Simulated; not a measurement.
## As2PtS2 (heterobilayer): band gap by G0W0 on PBE

Aim: the quasiparticle gap of As2PtS2 (heterobilayer), starting from PBE.

Method: PBE, then G0W0 on it, plane waves, PAW.

### 1. Set-up

The cell holds 5 atoms: 1 Pt, 2 S and 2 As. Cell: a = 3.590 Å, b = 3.590 Å, c = 41.300 Å, α = 90.0°, β = 90.0°, γ = 120.0°. Regions: layer 1 (PtS2), 3 atoms (1 Pt and 2 S); layer 2 (As-hc), 2 atoms (2 As). Vacuum lies along c.

The start is a generated structure, not a measured one. In the band run's own cell and settings the largest force is 0.13 eV/Å. Spin-orbit coupling is left out unless a step names it. The Coulomb interaction is cut off across the vacuum.

### 2. Relaxation

The structure is relaxed first.

This step: DFT, PBE-D3(BJ), plane waves, PAW; PAW set soft_1.

Contents of input.yaml:

```yaml
crystal:
  lattice:
    - [3.59, 0.0, 0.0]
    - [-1.795, 3.1090311996, 0.0]
    - [0.0, 0.0, 41.3]
  atoms:
    - { symbol: Pt, position: [0.0, 0.0, 0.4449152542] }
    - { symbol: S, position: [0.3333333333, 0.6666666667, 0.4749394673] }
    - { symbol: S, position: [0.6666666667, 0.3333333333, 0.4148910411] }
    - { symbol: As, position: [0.0, 0.0, 0.5851089589] }
    - { symbol: As, position: [0.6666666667, 0.3333333333, 0.5512106537] }
  periodic: [true, true, false]
kpoints:
  mp_grid: { grid: [6, 6, 1] }
hamiltonian:
  xc: pbe
  dispersion: d3bj
  pseudopotentials: { kind: paw, paw: { folder: soft_1 } }
scf:
  occupations: { method: fermi_dirac, width: 0.02 }
relax:
  f_tol: 0.01
  max_steps: 100
  cell: {}
output:
  write_density: true
  write_potential: true
  elf: true
  volumetric_format: npy
```

Run with:

```sh
$ dft run input.yaml --threads 4 --pin off --max-ram 17510MiB --backend cpu --events-out ev --progress --plain --runs-dir out
```

Numbers of over 12 decimals in the logs are rounded to 6 here.

Output:

```text
Engine: dft, aarch64-unknown-linux-gnu
Pseudopotentials: kind: paw
Pseudopotential: Pt, paw, valence charge 18, recommended cutoff 420 eV (normal), soft_1/Pt.paw
Pseudopotential: S, paw, valence charge 6, recommended cutoff 420 eV (normal), soft_1/S.paw
Pseudopotential: As, paw, valence charge 15, recommended cutoff 420 eV (normal), soft_1/As.paw
Functional definition: PBE
  parameter kappa = 0.804
  parameter beta = 0.066725
  exchange = pbe_x(kappa = kappa, mu = beta*pi^2/3)
  correlation = pbe_c(beta = beta)
Crystal: 5 atoms, lattice volume = 460.967 Å³
Basis set: ecut = 420 eV, 8845 PW (Γ), exchange–correlation on 48×48×576 points (8 copies of the dense FFT grid, shifted against one another)
Bands: 36, of which v1, the nominal top of the filled ones, is band 30 counted from 1 (29 counted from 0)
Symmetry: 6 space group operations
Space group: P3m1 (ITA 156), of the structure as read, at distance tolerance 7.7e-5 Å
k-points: 7 of 36 (time reversal used)
Non-local potential: Pt, projectors of the file, l = 0: 3, l = 1: 2, l = 2: 2, l = 3: 1
Non-local potential: S, projectors of the file, l = 0: 2, l = 1: 2, l = 2: 1
Non-local potential: As, projectors of the file, l = 0: 2, l = 1: 2, l = 2: 3, l = 3: 1
PAW form: soft (Blöchl's): semilocal exchange-correlation on the pseudo side does not see the compensation charge
PAW one-centre angular grid: Pt, 590 points (default); XC on 64 Gauss nodes
PAW one-centre angular grid: S, 110 points (default); XC on 64 Gauss nodes
PAW one-centre angular grid: As, 590 points (default); XC on 64 Gauss nodes
Initial wavefunctions: pseudopotential atomic-orbital guess
Functional: x = pbe(κ = 0.804, μ = 0.219515), c = pbe(β = 0.066725)
SCF iter   1: F=—  HF=-24045.052850 eV  |F-HF|=—  |Δ(HF+E_count)|=         —  Δρ=3.69e-2  dr2=7.80e0  ethr=3.10e-3  ⟨swp⟩=15.9  Hψ=1727  notcnv=0
preconditioner: auto → Resta (q_TF=auto, 1.942 Å⁻¹)  ε∞=2.3  [insulator: Δε(μ)=1.218 eV  Ē_g=8.456 eV  σ=0.020 eV  W_gap=1.00  n_scr=24 (ndim 8)  ℏωp=9.8 eV  f_vac=0.737  D(μ)=0.00/eV (n_scr^D=0)  ε∞_Penn≈2.3  vacuum switching on, ρ_ref=5.2e-3 e/Å³]
SCF iter   2: F=—  HF=-24044.554152 eV  |F-HF|=—  |Δ(HF+E_count)|=   4.99e-1  Δρ=2.31e-2  dr2=5.57e0  ethr=3.10e-3  ⟨swp⟩=4.6  Hψ=747  notcnv=0  defer=10
preconditioner: auto → LDOS  [insulator: Δε(μ)=0.215 eV  Ē_g=8.900 eV  σ=0.020 eV  W_gap=0.99  n_scr=24 (ndim 8)  ℏωp=9.8 eV  f_vac=0.738  D(μ)=0.10/eV (n_scr^D=2)  ε∞_Penn≈2.2  β→1.0]
SCF iter   3: F=—  HF=-24043.684403 eV  |F-HF|=—  |Δ(HF+E_count)|=   8.70e-1  Δρ=4.95e-3  dr2=5.61e-2  ethr=3.10e-3  ⟨swp⟩=4.0  Hψ=554  notcnv=0  defer=6
SCF iter   4: F=—  HF=-24043.717264 eV  |F-HF|=—  |Δ(HF+E_count)|=   3.29e-2  Δρ=2.93e-3  dr2=4.06e-1  ethr=9.34e-5  ⟨swp⟩=5.3  Hψ=760  notcnv=0  defer=10
SCF iter   5: F=—  HF=-24043.682707 eV  |F-HF|=—  |Δ(HF+E_count)|=   3.46e-2  Δρ=9.06e-4  dr2=2.04e-2  ethr=9.34e-5  ⟨swp⟩=4.6  Hψ=454  notcnv=0  defer=10
SCF iter   6: F=—  HF=-24043.679695 eV  |F-HF|=—  |Δ(HF+E_count)|=   3.01e-3  Δρ=3.88e-4  dr2=4.87e-3  ethr=3.40e-5  ⟨swp⟩=4.0  Hψ=482  notcnv=0  defer=8
SCF iter   7: F=—  HF=-24043.679220 eV  |F-HF|=—  |Δ(HF+E_count)|=   4.76e-4  Δρ=1.84e-4  dr2=1.05e-3  ethr=8.12e-6  ⟨swp⟩=2.6  Hψ=364  notcnv=0  defer=8
SCF iter   8: F=—  HF=-24043.679166 eV  |F-HF|=—  |Δ(HF+E_count)|=   5.31e-5  Δρ=6.23e-5  dr2=6.63e-5  ethr=1.74e-6  ⟨swp⟩=2.4  Hψ=331  notcnv=0  defer=8
SCF iter   9: F=—  HF=-24043.679232 eV  |F-HF|=—  |Δ(HF+E_count)|=   6.52e-5  Δρ=2.51e-5  dr2=5.17e-6  ethr=1.11e-7  ⟨swp⟩=3.0  Hψ=389  notcnv=0  defer=8
SCF iter  10: F=—  HF=-24043.679233 eV  |F-HF|=—  |Δ(HF+E_count)|=   1.39e-6  Δρ=7.96e-6  dr2=8.64e-7  ethr=8.61e-9  ⟨swp⟩=3.3  Hψ=508  notcnv=0  defer=8
SCF iter  11: F=—  HF=-24043.679233 eV  |F-HF|=—  |Δ(HF+E_count)|=   1.61e-7  Δρ=3.98e-6  dr2=1.10e-7  ethr=1.44e-9  ⟨swp⟩=2.9  Hψ=437  notcnv=0  defer=8
SCF iter  12: F=-24043.679233 eV  HF=-24043.679233 eV  |F-HF|=3.14e-9  |Δ(HF+E_count)|=   1.69e-8  Δρ=9.96e-7  dr2=7.79e-9  ethr=1.67e-10  ⟨swp⟩=14.9  Hψ=2335  notcnv=0
SCF 1 converged in 12 iterations: F = -24043.679233 eV  dr2 = 7.79e-9
  greatest PAW one-centre occupation: 1.000 electrons in one spin orbital (limit 2), on the Pt atom at site 0 (counted from 0), in its partial waves of l = 0
relax step   1: F+E_penalty+E_count = -24043.67923293 eV  Δ(F+E_penalty+E_count) = +0.000e0 eV  max|allowed force component| = 2.792e-1 eV/Å  Δτ_max = 0.0000 Å  P = -2.416 N/m  Ω = 460.967 Å³  fix = [c, alpha, beta]  reactions: c +0.000 N/m  (12 SCF iters, dr2 threshold 1.00e-7 eV, accepted)
[... from here on, the SCF cycles and remarks between the steps are left out ...]
relax step   2: F+E_penalty+E_count = -24043.73209380 eV  Δ(F+E_penalty+E_count) = -5.286e-2 eV  max|allowed force component| = 1.171e-1 eV/Å  Δτ_max = 0.1931 Å  P = +0.323 N/m  Ω = 453.964 Å³  energy of the carried Pulay correction = +3.458e-4 eV  fix = [c, alpha, beta]  reactions: c +0.000 N/m  (10 SCF iters, dr2 threshold 5.00e-7 eV, accepted)
relax step   3: F+E_penalty+E_count = -24043.76561925 eV  Δ(F+E_penalty+E_count) = -3.353e-2 eV  max|allowed force component| = 1.092e-1 eV/Å  Δτ_max = 0.1945 Å  P = +0.768 N/m  Ω = 455.318 Å³  energy of the carried Pulay correction = +2.785e-4 eV  fix = [c, alpha, beta]  reactions: c +0.000 N/m  (11 SCF iters, dr2 threshold 5.00e-7 eV, accepted)
relax step   4: F+E_penalty+E_count = -24043.79763919 eV  Δ(F+E_penalty+E_count) = -3.202e-2 eV  max|allowed force component| = 1.503e-1 eV/Å  Δτ_max = 0.1989 Å  P = +0.409 N/m  Ω = 460.191 Å³  energy of the carried Pulay correction = +3.804e-5 eV  fix = [c, alpha, beta]  reactions: c +0.000 N/m  (10 SCF iters, dr2 threshold 5.00e-7 eV, accepted)
relax step   5: F+E_penalty+E_count = -24043.77842799 eV  Δ(F+E_penalty+E_count) = +1.921e-2 eV  max|allowed force component| = 2.397e-1 eV/Å  Δτ_max = 0.1925 Å  P = +0.117 N/m  Ω = 467.280 Å³  energy of the carried Pulay correction = -3.073e-4 eV  fix = [c, alpha, beta]  (10 SCF iters, dr2 threshold 5.00e-7 eV, rejected (line search))
relax step   6: F+E_penalty+E_count = -24043.79631526 eV  Δ(F+E_penalty+E_count) = +1.324e-3 eV  max|allowed force component| = 5.758e-2 eV/Å  Δτ_max = 0.0373 Å  P = -1.042 N/m  Ω = 468.373 Å³  energy of the carried Pulay correction = -3.600e-4 eV  fix = [c, alpha, beta]  (16 SCF iters, rejected (line search))
relax step   7: F+E_penalty+E_count = -24043.79993811 eV  Δ(F+E_penalty+E_count) = -2.299e-3 eV  max|allowed force component| = 2.645e-2 eV/Å  Δτ_max = 0.0182 Å  P = +0.170 N/m  Ω = 461.862 Å³  energy of the carried Pulay correction = -4.383e-5 eV  fix = [c, alpha, beta]  reactions: c +0.000 N/m  (14 SCF iters, accepted)
relax step   8: F+E_penalty+E_count = -24043.80115039 eV  Δ(F+E_penalty+E_count) = -1.212e-3 eV  max|allowed force component| = 3.236e-2 eV/Å  Δτ_max = 0.0375 Å  P = -0.237 N/m  Ω = 464.598 Å³  energy of the carried Pulay correction = -1.773e-4 eV  fix = [c, alpha, beta]  reactions: c -0.000 N/m  (9 SCF iters, dr2 threshold 4.37e-8 eV, accepted)
relax step   9: F+E_penalty+E_count = -24043.80137445 eV  Δ(F+E_penalty+E_count) = -2.241e-4 eV  max|allowed force component| = 1.871e-3 eV/Å  Δτ_max = 0.0028 Å  P = -0.005 N/m  Ω = 463.767 Å³  energy of the carried Pulay correction = -1.368e-4 eV  fix = [c, alpha, beta]  reactions: c -0.000 N/m  (7 SCF iters, dr2 threshold 6.54e-8 eV, accepted)
relax step  10: F+E_penalty+E_count = -24043.80152667 eV  Δ(F+E_penalty+E_count) = -1.522e-4 eV  max|allowed force component| = 1.762e-3 eV/Å  Δτ_max = 0.0000 Å  P = -0.002 N/m  Ω = 463.767 Å³  fix = [c, alpha, beta]  reactions: c -0.000 N/m  stress off target by 2.21e-3 N/m on what of the cell is left free  SCF on the basis re-selected at this cell (its energy is not comparable with the rows above)  (8 SCF iters)
basis re-selected at this cell: Δ(F+E_penalty+E_count) = -1.522e-4 eV, ΔP = +0.002 N/m vs the last step (what re-selecting the basis moved, of the pressure what is left beyond the Pulay correction that the steps carried, after the strain that the cell walked since its last selection, with what the two solves' SCF thresholds leave and, on support functions, any second-order correction that the steps lacked; it is no measure of the basis error at this ecutwfc). The dense FFT grid was sized anew with the basis: this SCF ran on 25×25×288 points, the steps before it on 24×24×288, so part of this shift can come from that change (see relax.cell in the input reference). [rest of the remark cut]
SCF converged after 8 iterations
Free energy (F): -24043.801527 eV
Harris-Foulkes:  -24043.801527 eV  (|F-HF|=8.00e-11)
Internal energy: -24043.801527 eV  (E = F + TS)
E sigma→0 (E₀):  -24043.801527 eV
Entropy (-TS):   -0.000000 eV (-0.000 meV/atom)
Fermi energy:    -4.655310 eV
--- Per-component energies (eV) ---
  E_band       = -1726.637736
  E_kinetic    = 999.340819
  E_local      = -232722.195302  (includes V_loc(G=0)·N_el)
  E_nonlocal   = -513.848116
  E_hartree    = 115827.029085
  E_xc         = -549.961544
  E_vxc        = -582.967212  (∫ρ·V_xc dr)
  E_paw        = -14727.217538  (= ΣΔE_a)
  E_vpaw       = -561.026868  (= ΣTr[D̂ρ^β])
  E_aug_tail   = 0.001120  (compensation charges beyond the density's cutoff)
  E_ewald      = 107644.757078
  E_disp       = -1.707127  (pairwise vdW)
  E_smearing   = -0.000000  (= −TS)
  E_closure    = -0.000000  (closes the sum)
  Σ components = -24043.801527   (vs F -24043.801527, Δ=0.00e0)
--- Forces (eV/Å), atoms counted from 1 ---
  atom   1  Pt     0.00000000    -0.00000000    -0.00048298
  atom   2  S      0.00000000    -0.00000000     0.00176199
  atom   3  S     -0.00000000     0.00000000    -0.00086592
  atom   4  As    -0.00000000    -0.00000000     0.00014311
  atom   5  As     0.00000000     0.00000000    -0.00055726
  max |Σ_I F_I| component: 1.06e-6 eV/Å
--- 2D stress c σ (N/m, compression-positive) ---
       -0.002212      -0.000000      -0.000000
       -0.000000      -0.002212       0.000000
       -0.000000       0.000000      -0.000000
  P = ½ c Tr σ = -0.0022 N/m
--- Band table (eV; the first three rows and the last of 7) ---
  k-point 0: bands = [... 26 lower, -6.6893, -5.7729, -5.7729, -4.9106, -3.2980, -3.2980, -3.2020, -2.0447, ... 2 higher]
  k-point 1: bands = [... 26 lower, -6.7560, -6.3608, -6.2813, -5.2414, -3.8460, -3.5475, -2.9492, -1.4594, ... 2 higher]
  k-point 2: bands = [... 26 lower, -7.5229, -6.9796, -6.9366, -5.9175, -4.3600, -3.5964, -2.9440, -1.6360, ... 2 higher]
  k-point 6: bands = [... 26 lower, -7.9131, -7.3057, -7.0875, -6.7994, -4.3357, -3.8074, -2.5450, -1.1839, ... 2 higher]
  the weakly bound empty levels are not read free of the cell's end (no_gap_told)
--- Relaxed structure (9 steps of the walk, 7 accepted, 1 SCFs on fresh bases) ---
  F+E_penalty+E_count = -24043.80152667 eV   max|allowed force component| = 1.762e-3 eV/Å   (the final SCF, on the basis selected at the relaxed cell)
  cell:  # Å, volume = 463.7673 Å³
    - [3.600889, 0, 0]
    - [-1.800444, 3.118461, 0]
    - [0, 0, 41.3]
  atoms:
    - { symbol: Pt, position: [-2.3684757860264052e-17, -1.480297366145334e-17, 0.455255] }
    - { symbol: S, position: [0.333333, 0.666667, 0.484258] }
    - { symbol: S, position: [0.666667, 0.333333, 0.425521] }
    - { symbol: As, position: [-2.3684757860264052e-17, -1.480297366145334e-17, 0.569491] }
    - { symbol: As, position: [0.666667, 0.333333, 0.536540] }
```

Elapsed: 37 s, on 4 threads of Arm Neoverse V1, shared host; peak memory 0.84 GiB.

Step by step:

```tsv
step	energy less that of the first step (eV)	largest force component (eV/Å)	volume (Å³)
1	0.0000	0.2792	460.97
2	-0.0529	0.1171	453.96
3	-0.0864	0.1092	455.32
4	-0.1184	0.1503	460.19
5	-0.0992	0.2397	467.28
6	-0.1171	0.0576	468.37
7	-0.1207	0.0264	461.86
8	-0.1219	0.0324	464.60
9	-0.1221	0.0019	463.77
10*	-0.1223	0.0018	463.77
```

Relaxation steps marked * repeat the geometry before them on a plane-wave basis chosen anew for their cell, so energy and pressure can jump there. Relaxation steps 5, 6 were tried and not accepted.

Forces are held to the 6 operations that the run works with; a distortion that breaks them can't arise in this run.

```tsv
cell as run	before	after	change
a (Å)	3.590	3.601	+0.3 %
b (Å)	3.590	3.601	+0.3 %
```

The atoms that moved most (Å, along periodic axes as changes of fractional coordinates times the final cell, across vacuum about the mean position):

```tsv
atom	dx	dy	dz	length
As4	0.000	0.000	-0.645	0.645
As5	0.000	0.000	-0.606	0.606
S3	0.000	0.000	0.439	0.439
Pt1	0.000	0.000	0.427	0.427
S2	0.000	0.000	0.385	0.385
```

The relaxed structure:

```xyz
5
Lattice="3.6009 0.0000 0.0000 -1.8004 3.1185 0.0000 0.0000 0.0000 41.3000" Properties=species:S:1:pos:R:3
Pt    0.0000    0.0000   18.8020
S     0.0000    2.0790   19.9999
S     1.8004    1.0395   17.5740
As    0.0000    0.0000   23.5200
As    1.8004    1.0395   22.1591
```

### 3. Bands along the symmetry lines

Levels along a band path and on the mesh show where this functional puts the band edges.

This step: DFT, PBE, plane waves, PAW; PAW set soft_1.

The cell differs from the one that the last finished run ended in (c 41.300 → 35.100 Å).

Contents of input.yaml:

```yaml
crystal:
  lattice:
    - [3.6008887354, 0.0, 0.0]
    - [-1.8004443677, 3.1184611211, 0.0]
    - [0.0, 0.0, 35.1]
  atoms:
    - { symbol: Pt, position: [0.0, 0.0, 0.4502861351] }
    - { symbol: S, position: [0.3333333333, 0.6666666667, 0.4844125448] }
    - { symbol: S, position: [0.6666666667, 0.3333333333, 0.4152999303] }
    - { symbol: As, position: [0.0, 0.0, 0.5847000697] }
    - { symbol: As, position: [0.6666666667, 0.3333333333, 0.545929321] }
  periodic: [true, true, false]
kpoints:
  mp_grid: { grid: [6, 6, 1] }
  band_path:
    path:
      - [0, 0, 0]
      - [0.5, 0, 0]
      - [0.3333333333333, 0.3333333333333, 0]
      - [0, 0, 0]
    npoints: 10
hamiltonian:
  xc: pbe
  pseudopotentials: { kind: paw, paw: { folder: soft_1 } }
scf:
  occupations: { method: fermi_dirac, width: 0.02 }
  n_extra_bands: 5
output:
  eigenvalues: true
  forces: true
  stress: true
  write_density: true
  write_potential: true
  elf: true
  volumetric_format: npy
```

Output:

```text
[...]
Crystal: 5 atoms, lattice volume = 394.146 Å³
Basis set: ecut = 420 eV, 7593 PW (Γ), exchange–correlation on 50×50×480 points (8 copies of the dense FFT grid, shifted against one another)
Bands: 35, of which v1, the nominal top of the filled ones, is band 30 counted from 1 (29 counted from 0)
Symmetry: 6 space group operations
[...]
k-points: 7 of 36 (time reversal used)
[...]
SCF iter   1: F=—  HF=-24043.421630 eV  |F-HF|=—  |Δ(HF+E_count)|=         —  Δρ=3.92e-2  dr2=8.00e0  ethr=3.10e-3  ⟨swp⟩=15.4  Hψ=1652  notcnv=0
[...]
SCF iter  11: F=-24042.094399 eV  HF=-24042.094399 eV  |F-HF|=6.27e-8  |Δ(HF+E_count)|=   1.14e-7  Δρ=2.31e-6  dr2=8.51e-8  ethr=1.67e-10  ⟨swp⟩=21.9  Hψ=2945  notcnv=0
SCF 1 converged in 11 iterations: F = -24042.094399 eV  dr2 = 8.51e-8
[...]
NSCF: frozen V_eff on 31 k-points
WARN: The input density's exchange-correlation potential varies sharply where the density is thin. Do not read a vacuum level from v_tot or v_xc, or from such a field of the output density. On a cell that repeats whose density bears no net charge and no dipole along the vacuum's axis use v_es (v_loc + v_h of the components); under efield.dipole_correction with no amplitude use v_es + v_field, which holds any external [...]
SCF converged after 11 iterations
Free energy (F): -24042.094399 eV
[...]
Internal energy: -24042.094399 eV  (E = F + TS)
E sigma→0 (E₀):  -24042.094399 eV
Entropy (-TS):   -0.000000 eV (-0.000 meV/atom)
Fermi energy:    -4.655196 eV
[...]
--- Forces (eV/Å), atoms counted from 1 ---
  atom   1  Pt     0.00000000     0.00000000    -0.10596496
  atom   2  S     -0.00000000     0.00000000    -0.02653838
  atom   3  S      0.00000000     0.00000000    -0.10704593
  atom   4  As     0.00000000    -0.00000000     0.13399602
  atom   5  As     0.00000000     0.00000000     0.10566921
  max |Σ_I F_I| component: 1.16e-4 eV/Å
--- 2D stress c σ (N/m, compression-positive) ---
        2.491872       0.000000       0.000000
        0.000000       2.491872       0.000000
        0.000000       0.000000       0.000000
  P = ½ c Tr σ = 2.4919 N/m
--- Band table (eV; the first three rows and the last of 7) ---
  k-point 0: bands = [... 26 lower, -6.6893, -5.7727, -5.7727, -4.9104, -3.2979, -3.2979, -3.2018, -2.0445, ... 1 higher]
  k-point 1: bands = [... 26 lower, -6.7559, -6.3607, -6.2812, -5.2413, -3.8459, -3.5474, -2.9491, -1.4592, ... 1 higher]
  k-point 2: bands = [... 26 lower, -7.5228, -6.9794, -6.9365, -5.9173, -4.3599, -3.5964, -2.9439, -1.6359, ... 1 higher]
  k-point 6: bands = [... 26 lower, -7.9129, -7.3056, -7.0874, -6.7993, -4.3356, -3.8073, -2.5449, -1.1838, ... 1 higher]
```

Run time: 8.9 s. Hardware: 4 threads; peak memory 0.8 GiB.

In the SCF lines HF is the Harris–Foulkes energy and dr2 the Hartree energy of the density residual, in eV; the loop may stop once dr2 is under the threshold and the program's other checks hold. Hψ counts applications of the Hamiltonian.

Numbers from this step:

| Item | Value |
| --- | --- |
| filled bands | 30 |
| gap | 0.3449 eV |
| valence top at | k = (0.033, 0.033, 0.000) |
| conduction bottom at | k = (0.300, 0.000, 0.000) |
| least direct gap | 0.9843 eV |
| cell height | 35.10 Å |
| thickness between outer atoms | 5.946 Å |
| ionisation potential (top face) | 4.476 eV |
| electron affinity (top face) | 4.131 eV |

Over mesh and path the gap is 0.345 eV, from k = (0.033, 0.033, 0.000) to k = (0.300, 0.000, 0.000). The least direct gap found is 0.984 eV, at k = (0.100, 0.100, 0.000). The program's warnings for this run: xc potential rough in thin density.

The electronic bands at the labelled points (eV, zero at the top of the highest nominally filled band):

```tsv
point	band 27	band 28	band 29	band 30	band 31	band 32	band 33	band 34
Γ	-1.95	-1.03	-1.03	-0.17	1.44	1.44	1.54	2.70
halfway	-2.08	-1.87	-1.83	-0.97	0.47	1.10	1.82	3.54
M	-3.45	-2.99	-2.80	-1.73	0.95	1.26	1.42	2.84
halfway	-3.18	-2.84	-2.41	-1.76	0.73	0.86	2.62	3.22
K	-3.17	-2.56	-2.35	-2.06	0.41	0.93	2.20	3.56
halfway	-2.29	-1.98	-1.77	-0.94	0.42	1.05	2.37	3.13
Γ	-1.95	-1.03	-1.03	-0.17	1.44	1.44	1.54	2.70
```

ELF in the ca plane at fractional y = 0.333, with atoms of S and As within 0.2 Å of it. It is the smooth field of the valence electrons, not physical close to the nuclei.

Ten even steps from '0' (0.00) to '9' (0.93), each cell a mean:
```
00000000000000125788886322221136666654432100
00000000000000257998568520000377534542100000
00000000000001368996017620001587212442000000
00000000000001368997237520000477313542100000
00000000000000146898887421111257656653211000
00000000000000013466664223443224566655543200
00000000000000000012222334676311234556676420
00000000000000000000123334676410124556776421
00000000000000001234443223565212345556665310
```
Columns run along c (16.0 Å, from fractional 0.20 to 0.66 of the cell), rows up along a (3.6 Å). Atoms in or near the plane, at fractional coordinates: S at (0.42, 0.67), As at (0.55, 0.67).

Electrostatic potential energy in the ca plane at fractional y = 0.333, with atoms of S and As within 0.2 Å of it. With pseudopotentials it is smooth inside the atoms' cores, unlike the true potential.

Ten even steps from '0' (-29 eV) to '9' (0 eV), each cell a mean:
```
99999999999999999986456788888886434678899999
99999999999999999850003789999863563378999999
99999999999999999830000689999853997268999999
99999999999999999830001689999853896268999999
99999999999999999973115788899874332578999999
99999999999999999987777777888887656777899999
99999999999999999999887656677899888766789999
99999999999999999999987545667899988755789999
99999999999999999998887667778898877766789999
```
Columns run along c (16.0 Å, from fractional 0.20 to 0.66 of the cell; values clipped at the 3rd and 97th percentile), rows up along a (3.6 Å). Atoms in or near the plane, at fractional coordinates: S at (0.42, 0.67), As at (0.55, 0.67).

(Continued in part 2 of 2.)

[Paths, hosts, dates, memory and timing lines, banners, echoed tables and standing remarks are left out of the program output.]

[Logs are printed without paths, hosts, clocks, repeated set-up lines and the standing remarks that a program may print on its own settings, such as how far it seeks lower states.]

[Runs of the session that timed out or met a known fault of the program may be left out.]

[Cells called generated may have been cut or substituted from an entry of the Crystallography Open Database or the Materials Project.]

[Hosts, paths, dates, database ids (printed as entryN), source tags and the programs' standing remarks are cut or masked in the printed files.]
